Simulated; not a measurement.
Consider Ir(111).

The cell holds 6 atoms: 6 Ir. Its edges and angles: a = 2.715 Å, b = 2.715 Å, c = 29.085 Å, α = 90.0°, β = 90.0°, γ = 60.0°. Vacuum lies along c.

```xyz
6
Lattice="2.7153 0.0000 0.0000 1.3576 2.3515 0.0000 0.0000 0.0000 29.0851" Properties=species:S:1:pos:R:3
Ir    1.3576    0.7838    9.0000
Ir    2.7153    1.5677   11.2170
Ir    0.0000    0.0000   13.4341
Ir    1.3576    0.7838   15.6511
Ir    2.7153    1.5677   17.8681
Ir    0.0000    0.0000   20.0851
```

Computed with an electronic-structure code: plane-wave DFT, PBE, built-in PAW. Run with cutoff 420 eV, 24×24×1 k-mesh, Fermi-Dirac occupations, smearing width 0.1 eV, metal Ir, face 111, 6 layers. The atoms are held at bulk positions with the tabulated experimental lattice constant.

Running mean over 2.217 Å of the planar mean; the ramp of the sawtooth is left out.

What does the calculation give for the electron's electrostatic potential energy less the Fermi level against z?

In the vacuum the potential turns flat, and its height over the Fermi level, 5.51 eV, is the work function of the face beside that plateau.

Electron's electrostatic potential energy less the Fermi level against z:

```
z (Å)  electron's electrostatic potential energy less the Fermi level (eV)
    4                                                                 5.51
    5                                                                 5.51
    6                                                                 5.43
    7                                                                 4.29
    8                                                                -5.49
    9                                                                -12.7
   10                                                                -13.3
   11                                                                -13.5
   12                                                                -13.6
   13                                                                -13.5
   14                                                                -13.6
   15                                                                -13.6
   16                                                                -13.6
   17                                                                -13.6
   18                                                                -13.5
   19                                                                -13.3
   20                                                                -12.8
   21                                                                -6.57
   22                                                                 3.94
   23                                                                 5.41
   24                                                                 5.50
   25                                                                 5.51
```

Measured cost of this study's runs, whether or not they are used above (PBE, Ir, 6 atoms, k-mesh 24×24×1, cutoff 420 eV), all on 4 threads of Intel Xeon Platinum 8488C (Sapphire Rapids), shared host:

| run | runs | wall time |
| --- | --- | --- |
| SCF | 8 | 16 to 19 s each |
| SCF (altered settings) | 2 | 18 to 20 s each |

[Logs are printed without paths, hosts, clocks, repeated set-up lines and the standing remarks that a program may print on its own settings, such as how far it seeks lower states.]

[Hosts, paths, dates, database ids (printed as entryN), source tags and the programs' standing remarks are cut or masked in the printed files.]

[Maps of the electrostatic potential energy from the program leave out the sawtooth potential of an applied field or a dipole correction, so their vacuum need not be flat; planar profiles and work functions include it.]
